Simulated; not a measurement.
## The F-SiC-H chair bilayer (AA) between two gates

Aim: screening and gap of the neutral F-SiC-H chair bilayer (AA) between oppositely charged gates.

Program: an electronic-structure code. Level of theory: plane-wave DFT, PBE-D3(BJ), built-in PAW, in the first sound run; inputs show where later runs differ. Results are calculated unless marked as measured.

This is a report of a sequence of runs, with most program output left out.

## 1. The structure

The cell holds 8 atoms: 2 H, 2 C, 2 Si and 2 F. Its edges and angles: a = 3.086 Å, b = 3.086 Å, c = 27.247 Å, α = 90.0°, β = 90.0°, γ = 120.0°. Regions: layer 1: F-SiC-H chair, 4 atoms (1 H, 1 C, 1 Si and 1 F); layer 2: F-SiC-H chair, 4 atoms (1 H, 1 C, 1 Si and 1 F). Vacuum lies along c.

## 2. Relaxing the slab

The starting cell is a guess, so the in-plane lattice and the atoms are relaxed first, with the slab cut off from its images along the normal. The program lengthens the vector along the normal by itself, so c and the volume that it reports differ from the typed ones.

input.yaml

```yaml
crystal:
  lattice:
    - [3.0855, 0.0, 0.0]
    - [-1.54275, 2.6721213834, 0.0]
    - [0.0, 0.0, 27.2466666667]
  atoms:
    - { symbol: H, position: [0.6666666667, 0.3333333333, 0.3303156349] }
    - { symbol: C, position: [0.6666666667, 0.3333333333, 0.3695864938] }
    - { symbol: Si, position: [0.3333333333, 0.6666666667, 0.39246391] }
    - { symbol: F, position: [0.3333333333, 0.6666666667, 0.4541228285] }
    - { symbol: H, position: [0.6666666667, 0.3333333333, 0.5458771715] }
    - { symbol: C, position: [0.6666666667, 0.3333333333, 0.5851480303] }
    - { symbol: Si, position: [0.3333333333, 0.6666666667, 0.6080254465] }
    - { symbol: F, position: [0.3333333333, 0.6666666667, 0.6696843651] }
  periodic: [true, true, false]
kpoints:
  mp_grid: { grid: [12, 12, 1] }
hamiltonian:
  xc: pbe
  dispersion: d3bj
scf:
  occupations: { method: fermi_dirac, width: 0.05 }
  convergence: { dr2_threshold: 1.0e-09 }
relax:
  f_tol: 0.004
  max_steps: 90
  cell: {}
output:
  write_potential: true
  write_density: true
  volumetric_format: npy
```

Started as:

```sh
$ dft run input.yaml --threads 4 --pin off --max-ram 6144MiB --backend cpu --events-out ev --progress --plain --runs-dir out
```

The job ended after 52 s (4 threads of Arm Neoverse V2, shared host; peak memory 0.67 GiB; 3.3 min of CPU time).

Step by step:

```csv
step,energy less that of the first step (eV),largest force component (eV/Å),volume (Å³)
1,0.0000,2.4464,348.70
2,-0.2393,1.4968,356.61
3,-0.3201,0.2492,355.60
4,-0.3223,0.0301,355.07
5,-0.3226,0.0044,354.75
6,-0.3226,0.0023,354.77
7*,-0.3278,0.0029,354.77
8,-0.3276,0.0014,355.03
9*,-0.3278,0.0014,355.03
```

Relaxation steps marked * repeat the geometry before them on a plane-wave basis chosen anew for their cell, so energy and pressure can jump there.

Forces are held to the 6 operations that the run works with; a distortion that breaks them can't arise in this run.

```csv
cell as run,before,after,change
a (Å),3.086,3.113,+0.9 %
b (Å),3.086,3.113,+0.9 %
```

The atoms that moved most (Å, along periodic axes as changes of fractional coordinates times the final cell, across vacuum about the mean position):

```csv
atom,dx,dy,dz,length
F8,0.000,0.000,-0.339,0.339
C2,0.000,0.000,0.317,0.317
H1,0.000,0.000,0.280,0.280
Si7,0.000,0.000,-0.256,0.256
Si3,0.000,0.000,0.251,0.251
H5,0.000,0.000,-0.230,0.230
C6,0.000,0.000,-0.195,0.195
F4,0.000,0.000,0.171,0.171
```

Numbers from this step:

```
energy at zero smearing : -3425.9361 eV
```

The lattice constant a goes from 3.086 to 3.113 Å.

## 3. Gated layer, displacement field 0

The slab is cut off from its images along the normal. Two sheets of opposite charge stand for the gates, so the stack stays neutral in a displacement field; barriers ahead of the sheets keep electrons from leaking to them. The uncharged case sets the zero.

The cell differs from the one that the last finished run ended in (c 42.293 → 47.828 Å).

input.yaml

```yaml
crystal:
  lattice:
    - [3.1133536229, 0.0, 0.0]
    - [-1.5566768114, 2.6962433284, 0.0]
    - [0.0, 0.0, 47.8277674402]
  atoms:
    - { symbol: H, position: [0.6666666667, 0.3333333333, 0.4098037824] }
    - { symbol: C, position: [0.6666666667, 0.3333333333, 0.4329534495] }
    - { symbol: Si, position: [0.3333333333, 0.6666666667, 0.4445921584] }
    - { symbol: F, position: [0.3333333333, 0.6666666667, 0.4780581398] }
    - { symbol: H, position: [0.6666666667, 0.3333333333, 0.5219440676] }
    - { symbol: C, position: [0.6666666667, 0.3333333333, 0.5450321015] }
    - { symbol: Si, position: [0.3333333333, 0.6666666667, 0.5568102734] }
    - { symbol: F, position: [0.3333333333, 0.6666666667, 0.5901962176] }
  periodic: [true, true, false]
  symmetry: { detect: true }
kpoints:
  mp_grid: { grid: [30, 30, 1] }
  band_path:
    path: [[0, 0, 0], [0.5, 0, 0], [0.33333333, 0.33333333, 0], [0, 0, 0]]
    npoints: 16
hamiltonian:
  xc: pbe
  dispersion: d3bj
scf:
  occupations: { method: fermi_dirac, width: 0.02585 }
  convergence: { dr2_threshold: 1.0e-10 }
output:
  forces: true
  eigenvalues: true
  dos: { projected: true, e_range: [-3, 3], de: 0.01 }
  write_potential: true
  write_density: true
  volumetric_format: npy
  elf: true
external_charges:
  - { charge: 0, barrier: 10, axis: 3, height: 30.728, sigma: 0.25 }
  - { charge: 0, barrier: 10, axis: 3, height: 17.1, sigma: 0.25 }
```

The job ended after 50 s (4 threads; peak memory 1.1 GiB; 3.3 min of CPU time).

Numbers from this step:

```
energy at zero smearing                                                             : -3425.9247 eV
gap along the path                                                                  : 0.03686 eV
smallest direct gap along the path                                                  : 0.03686 eV
gap, the smaller of path and mesh                                                   : 0.03686 eV
potential beyond the upper barrier and gate, less the barrier, from the Fermi level : 8.562 eV
```

Running mean over a fixed 2.5 Å (it still follows the layers) of the planar mean; beyond a gate it holds the 10 eV model barrier. The electron's electrostatic potential energy less the Fermi level by z:

```csv
z (Å),electron's electrostatic potential energy less the Fermi level (eV)
4,10.1
5,10.1
6,10.1
7,10.1
8,10.1
9,10.1
10,10.1
11,10.1
12,10.1
13,10.1
14,10.1
15,10.1
16,9.33
17,5.53
18,1.46
19,-1.34
20,-7.68
21,-11.0
22,-9.38
23,-1.44
24,1.36
25,-0.797
26,-6.60
27,-6.73
28,0.179
29,5.25
30,10.4
31,14.6
32,18.2
33,18.6
34,18.6
35,18.6
36,18.6
37,18.6
38,18.6
39,18.6
40,18.6
41,18.6
42,18.6
43,18.6
44,18.6
```

The density of states has structure finer than the step of the table below, so its rows give means over 0.2 eV, whole bins alone (the curve runs from -3 to 2.01 eV). Peaks (eV: height): -2.85: 10.2, -2.65: 3.71, 1.78: 3.60.

Density of states against energy, zero at the Fermi level of the run, which the smearing sets inside the gap; means over each step:

energy (eV), density of states (states/eV a cell) and a bar:
```
     -2.8        5.1 ##############################
     -2.6        1.8 #########
     -2.4        1.1 #####
     -2.2        0.9 ####
     -2.0        0.9 ####
     -1.8        1.0 ####
     -1.6        1.1 #####
     -1.4        1.5 #######
     -1.2        1.1 #####
     -1.0        0.8 ###
     -0.8        0.7 ##
     -0.6        0.6 ##
     -0.4        0.5 #
     -0.2        0.5 #
      0.0        0.3 
      0.2        0.6 ##
      0.4        0.9 ####
      0.6        1.0 ####
      0.8        1.1 #####
      1.0        1.3 ######
      1.2        1.1 #####
      1.4        1.3 ######
      1.6        2.0 ##########
      1.8        2.8 ###############
```

Projected DOS per atom over height of the atomic layer and energy from the Fermi level. Layers: H C Si F H C Si F from below.

Ten even steps from '0' (0.00 states/eV) to '9' (2.70 states/eV), each cell a mean:
```
01400000
01300000
00200000
00100000
00100000
00100000
00100000
00100000
00000000
00000100
00000100
00000100
00000100
00000200
00000300
00000200
00000200
00000100
00000101
00000101
00000305
00001509
```
Columns: height of the atomic layer (Å) from 19.6 to 28.2 (not evenly spaced); rows upwards: energy from the Fermi level (eV) from -2.98 to 1.97.

Electronic bands along the path, in eV, zero at the Fermi level of the run, which the smearing sets inside the gap:

```csv
point,band 13,band 14,band 15,band 16,band 17,band 18,band 19,band 20
Γ,-3.10,-3.10,-0.02,-0.02,0.01,1.26,3.30,4.17
halfway,-3.56,-3.31,-2.59,-0.80,1.03,1.42,3.31,5.38
M,-4.39,-3.54,-2.93,-1.36,0.19,2.14,3.71,4.41
halfway,-4.44,-4.00,-2.85,-2.35,1.38,3.31,3.98,4.70
K,-4.84,-4.24,-3.10,-2.66,2.56,2.92,4.44,5.53
halfway,-3.87,-3.43,-2.62,-1.53,1.47,2.01,3.77,4.51
Γ,-3.10,-3.10,-0.02,-0.02,0.01,1.26,3.30,4.17
```

Force by atom:

```csv
atom,x (eV/Å),y (eV/Å),z (eV/Å),size
H1,0.000,0.000,0.007,0.007
C2,0.000,0.000,-0.074,0.074
Si3,0.000,0.000,0.190,0.190
F4,0.000,0.000,-0.119,0.119
H5,0.000,0.000,-0.002,0.002
C6,0.000,0.000,0.029,0.029
Si7,0.000,0.000,-0.021,0.021
F8,0.000,0.000,-0.008,0.008
```

Valence density in the ca plane at fractional y = 0.333, with atoms of H and C within 0.2 Å of it. It is the smooth field of the valence electrons, not physical close to the nuclei.

Values in e/Å³, 5 rows by 16 columns, each cell a mean:
```
0.0 0.0 0.0 0.0 0.0 0.0 0.0 0.3 0.9 0.6 0.1 0.0 0.1 0.7 0.9 0.1
0.0 0.0 0.0 0.0 0.0 0.0 0.0 0.9 1.7 0.8 0.0 0.0 0.5 1.6 1.3 0.1
0.0 0.0 0.0 0.0 0.0 0.0 0.0 0.3 0.9 0.6 0.1 0.0 0.2 0.7 0.9 0.1
0.0 0.0 0.0 0.0 0.0 0.0 0.0 0.0 0.3 0.3 0.2 0.1 0.0 0.2 0.4 0.2
0.0 0.0 0.0 0.0 0.0 0.0 0.0 0.0 0.3 0.3 0.2 0.1 0.0 0.2 0.4 0.2
```
Columns run along c (16.0 Å, from fractional 0.25 to 0.59 of the cell), rows up along a (3.1 Å). Atoms in or near the plane, at fractional coordinates: H at (0.41, 0.67), C at (0.43, 0.67), H at (0.52, 0.67), C at (0.55, 0.67).

Electrostatic potential energy in the ca plane at fractional y = 0.333, with atoms of H and C within 0.2 Å of it. With pseudopotentials it is smooth inside the atoms' cores, unlike the true potential.

Ten even steps from '0' (-49 eV) to '9' (6 eV), each cell a mean:
```
99999999988888777766677888888888766788999999
99999999988887745300478888888756301688999999
99999999988887601100378888888602100588999999
99999999988887755411578888888766412688999999
99999999988888877766677888888888877788999999
99999999988888888776567788888888877678899999
99999999988888888776557788888888876668899999
99999999988888888776667888888888877778899999
```
Columns run along c (16.0 Å, from fractional 0.29 to 0.63 of the cell; values clipped at the 3rd and 97th percentile), rows up along a (3.1 Å). Atoms in or near the plane, at fractional coordinates: H at (0.41, 0.67), C at (0.43, 0.67), H at (0.52, 0.67), C at (0.55, 0.67).

ELF in the ca plane at fractional y = 0.333, with atoms of H and C within 0.2 Å of it. It is the smooth field of the valence electrons, not physical close to the nuclei.

Ten even steps from '0' (0.00 × 1e-1) to '9' (9.97 × 1e-1), each cell a mean:
```
00000000000000000146766788610110005766788410
00000000000000000489998557620000049996467410
00000000000000001589998215520000069996036410
00000000000000000379997567620000039987577410
00000000000000000135655788511121004656787411
00000000000000000000112566312453000113665213
00000000000000000000001343223564100002343124
00000000000000000001123577412453000124676213
```
Columns run along c (16.0 Å, from fractional 0.25 to 0.59 of the cell), rows up along a (3.1 Å). Atoms in or near the plane, at fractional coordinates: H at (0.41, 0.67), C at (0.43, 0.67), H at (0.52, 0.67), C at (0.55, 0.67).

The gap, the smaller of path and mesh, is 0.037 eV.

## 4. Gated layer, displacement field 0.905 V/nm

Changes to input.yaml since step 3:

```diff
@@ -30,3 +30,2 @@
   eigenvalues: true
-  dos: { projected: true, e_range: [-3, 3], de: 0.01 }
   write_potential: true
@@ -34,5 +33,6 @@
   volumetric_format: npy
-  elf: true
 external_charges:
   - { charge: 0, barrier: 10, axis: 3, height: 30.728, sigma: 0.25 }
+  - { charge: -0.004197, axis: 3, height: 32.228, sigma: 0.5 }
   - { charge: 0, barrier: 10, axis: 3, height: 17.1, sigma: 0.25 }
+  - { charge: 0.004197, axis: 3, height: 15.6, sigma: 0.5 }
```

Wall time 52 s (4 threads); peak memory 1.1 GiB; 3.4 min of CPU time.

Numbers from this step:

| Quantity | Value |
| --- | --- |
| energy at zero smearing | -3425.8879 eV |
| potential beyond the upper barrier and gate, less the barrier, from the Fermi level | 8.966 eV |

Electronic bands along the path, in eV, zero at the Fermi level:

```csv
point,band 13,band 14,band 15,band 16,band 17,band 18,band 19,band 20
Γ,-3.02,-3.02,-0.01,0.00,0.00,1.28,3.32,4.20
halfway,-3.51,-3.24,-2.55,-0.78,1.02,1.43,3.33,5.41
M,-4.33,-3.48,-2.88,-1.33,0.21,2.16,3.70,4.44
halfway,-4.39,-3.94,-2.80,-2.31,1.40,3.33,3.98,4.72
K,-4.79,-4.19,-3.04,-2.61,2.58,2.94,4.44,5.54
halfway,-3.83,-3.37,-2.57,-1.50,1.45,2.03,3.79,4.53
Γ,-3.02,-3.02,-0.01,0.00,0.00,1.28,3.32,4.20
```

Force by atom:

```csv
atom,x (eV/Å),y (eV/Å),z (eV/Å),size
H1,0.000,0.000,-0.006,0.006
C2,0.000,0.000,-0.062,0.062
Si3,0.000,0.000,0.194,0.194
F4,0.000,0.000,-0.118,0.118
H5,0.000,0.000,-0.005,0.005
C6,0.000,0.000,-0.002,0.002
Si7,0.000,0.000,0.053,0.053
F8,0.000,0.000,-0.047,0.047
```

There is no gap.

Of the bands kept, 1 crosses the Fermi level on this path.

## 5. Gated layer, displacement field 1.81 V/nm

Changes to input.yaml since step 4:

```diff
@@ -35,4 +35,4 @@
   - { charge: 0, barrier: 10, axis: 3, height: 30.728, sigma: 0.25 }
-  - { charge: -0.004197, axis: 3, height: 32.228, sigma: 0.5 }
+  - { charge: -0.008394, axis: 3, height: 32.228, sigma: 0.5 }
   - { charge: 0, barrier: 10, axis: 3, height: 17.1, sigma: 0.25 }
-  - { charge: 0.004197, axis: 3, height: 15.6, sigma: 0.5 }
+  - { charge: 0.008394, axis: 3, height: 15.6, sigma: 0.5 }
```

Wall time 50 s (4 threads); peak memory 1.1 GiB; 3.3 min of CPU time.

There is no gap.

## 6. Gated layer, displacement field 2.71 V/nm

Changes to input.yaml since step 5:

```diff
@@ -35,4 +35,4 @@
   - { charge: 0, barrier: 10, axis: 3, height: 30.728, sigma: 0.25 }
-  - { charge: -0.008394, axis: 3, height: 32.228, sigma: 0.5 }
+  - { charge: -0.012592, axis: 3, height: 32.228, sigma: 0.5 }
   - { charge: 0, barrier: 10, axis: 3, height: 17.1, sigma: 0.25 }
-  - { charge: 0.008394, axis: 3, height: 15.6, sigma: 0.5 }
+  - { charge: 0.012592, axis: 3, height: 15.6, sigma: 0.5 }
```

It took 50 s on 4 threads; peak memory 1.1 GiB.

The electronic bands at the labelled points (eV, zero at the Fermi level):

```csv
point,band 13,band 14,band 15,band 16,band 17,band 18,band 19,band 20
Γ,-2.90,-2.90,-0.04,0.03,0.03,1.33,3.34,4.26
halfway,-3.44,-3.12,-2.47,-0.74,1.01,1.46,3.38,5.46
M,-4.22,-3.36,-2.80,-1.28,0.27,2.20,3.69,4.49
halfway,-4.29,-3.85,-2.71,-2.24,1.45,3.38,3.98,4.77
K,-4.71,-4.10,-2.94,-2.52,2.63,2.99,4.45,5.56
halfway,-3.75,-3.27,-2.48,-1.45,1.42,2.09,3.85,4.59
Γ,-2.90,-2.90,-0.04,0.03,0.03,1.33,3.34,4.26
```

There is no gap.

Of the bands kept, 1 crosses the Fermi level on this path.

## 7. Gated layer, displacement field 3.62 V/nm

Changes to input.yaml since step 6:

```diff
@@ -30,2 +30,3 @@
   eigenvalues: true
+  dos: { projected: true, e_range: [-3, 3], de: 0.01 }
   write_potential: true
@@ -33,6 +34,7 @@
   volumetric_format: npy
+  elf: true
 external_charges:
   - { charge: 0, barrier: 10, axis: 3, height: 30.728, sigma: 0.25 }
-  - { charge: -0.012592, axis: 3, height: 32.228, sigma: 0.5 }
+  - { charge: -0.016789, axis: 3, height: 32.228, sigma: 0.5 }
   - { charge: 0, barrier: 10, axis: 3, height: 17.1, sigma: 0.25 }
-  - { charge: 0.012592, axis: 3, height: 15.6, sigma: 0.5 }
+  - { charge: 0.016789, axis: 3, height: 15.6, sigma: 0.5 }
```

Wall time 51 s (4 threads); peak memory 1.1 GiB; 3.3 min of CPU time.

There is no gap.

## 8. Gated layer, displacement field -1.81 V/nm

Changes to input.yaml since step 7:

```diff
@@ -37,4 +37,4 @@
   - { charge: 0, barrier: 10, axis: 3, height: 30.728, sigma: 0.25 }
-  - { charge: -0.016789, axis: 3, height: 32.228, sigma: 0.5 }
+  - { charge: 0.008394, axis: 3, height: 32.228, sigma: 0.5 }
   - { charge: 0, barrier: 10, axis: 3, height: 17.1, sigma: 0.25 }
-  - { charge: 0.016789, axis: 3, height: 15.6, sigma: 0.5 }
+  - { charge: -0.008394, axis: 3, height: 15.6, sigma: 0.5 }
```

Elapsed: 45 s, on 4 threads; peak memory 1.1 GiB.

The gap, the smaller of path and mesh, is 0.348 eV.

## 9. The series together

This step: plane-wave DFT, PBE-D3(BJ), built-in PAW; response to a displacement field between two gates.

The potential behind each gate is read from every run and counted from the uncharged case.

Numbers from this step:

```
electrostatic distance between the gates : 7.454 Å
geometric distance between the gates     : 16.63 Å
```

Electron's potential behind the upper gate less behind the lower, less the value without field. The step of the electron's potential energy between the gates by displacement field D/eps0:

```csv
displacement field D/eps0 (V/nm),step of the electron's potential energy between the gates (eV)
-1.81,-1.57
0.00,0
0.90,0.647
1.81,1.28
2.71,1.90
3.62,2.52
```

(Part 1 of 2 ends here.)

[Logs are printed without paths, hosts, clocks, repeated set-up lines and the standing remarks that a program may print on its own settings, such as how far it seeks lower states.]

[Hosts, paths, dates, database ids (printed as entryN), source tags and the programs' standing remarks are cut or masked in the printed files.]

[Maps of the electrostatic potential energy from the program leave out the sawtooth potential of an applied field or a dipole correction, so their vacuum need not be flat; planar profiles and work functions include it.]

[The density of states shown here was stored with 400 of the rows of the run's finer table, so its peaks can read low, often by over a quarter, or be missed, and its means over a window can be off by a tenth or more.]
